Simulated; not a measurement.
An input for the program (AlGaP2 (zincblende [001] superlattice)):

```yaml
crystal:
  lattice:
    - [3.8303724008, 0.0, 0.0]
    - [0.0, 3.8303724008, 0.0]
    - [0.0, 0.0, 16.2185947148]
  atoms:
    - { symbol: Ga, position: [0.0, 0.0, 0.042932529] }
    - { symbol: P, position: [0.5, 0.0, 0.1256594997] }
    - { symbol: Ga, position: [0.5, 0.5, 0.2083142228] }
    - { symbol: P, position: [0.0, 0.5, 0.2909689459] }
    - { symbol: Ga, position: [0.0, 0.0, 0.3736959166] }
    - { symbol: P, position: [0.5, 0.0, 0.4567228948] }
    - { symbol: Al, position: [0.5, 0.5, 0.5403833102] }
    - { symbol: P, position: [0.0, 0.5, 0.6243133087] }
    - { symbol: Al, position: [0.0, 0.0, 0.7083142228] }
    - { symbol: P, position: [0.5, 0.0, 0.7923151369] }
    - { symbol: Al, position: [0.5, 0.5, 0.8762451354] }
    - { symbol: P, position: [0.0, 0.5, 0.9599055508] }
kpoints:
  mp_grid: { grid: [4, 4, 2] }
hamiltonian:
  xc: lda
scf:
  occupations: { method: fixed }
gw:
  n_empty_bands: 710
  ecut_chi: 120.0
  qp_bands: [v4, c4]
  qp_kpoints: band_edges
  screening: { model: contour_deformation }
```

```sh
dft run input.yaml --threads 3 --pin off --max-ram 92160MiB --backend cuda --events-out ev --progress --plain --runs-dir out --devices 1 --max-vram 13GiB  # rebuilt from the run's record
```

How long will it take on 1 × NVIDIA H100 80GB HBM3 (shared by 6 runs) with 3 threads of AMD EPYC 7R13 (Zen 3), shared host, and how much memory?

It took 56 s; on shared hardware allow 28 s to 1.9 min. Peak host memory was 2.9 GiB. The sizes that set the cost: 4647 plane waves a state, 12 irreducible k points, 749 bands summed, 713 plane waves in the screening and 8 SCF cycles.

The screening grows as filled bands × empty bands × pairs of k points, times the square of the screening basis for the matrix.

[Paths, hosts, dates, memory and timing lines, banners, echoed tables and standing remarks are left out of the program output.]

[Logs are printed without paths, hosts, clocks, repeated set-up lines and the standing remarks that a program may print on its own settings, such as how far it seeks lower states.]

[Runs of the session that timed out or met a known fault of the program may be left out.]

[Cells called generated may have been cut or substituted from an entry of the Crystallography Open Database or the Materials Project.]

[Hosts, paths, dates, database ids (printed as entryN), source tags and the programs' standing remarks are cut or masked in the printed files.]
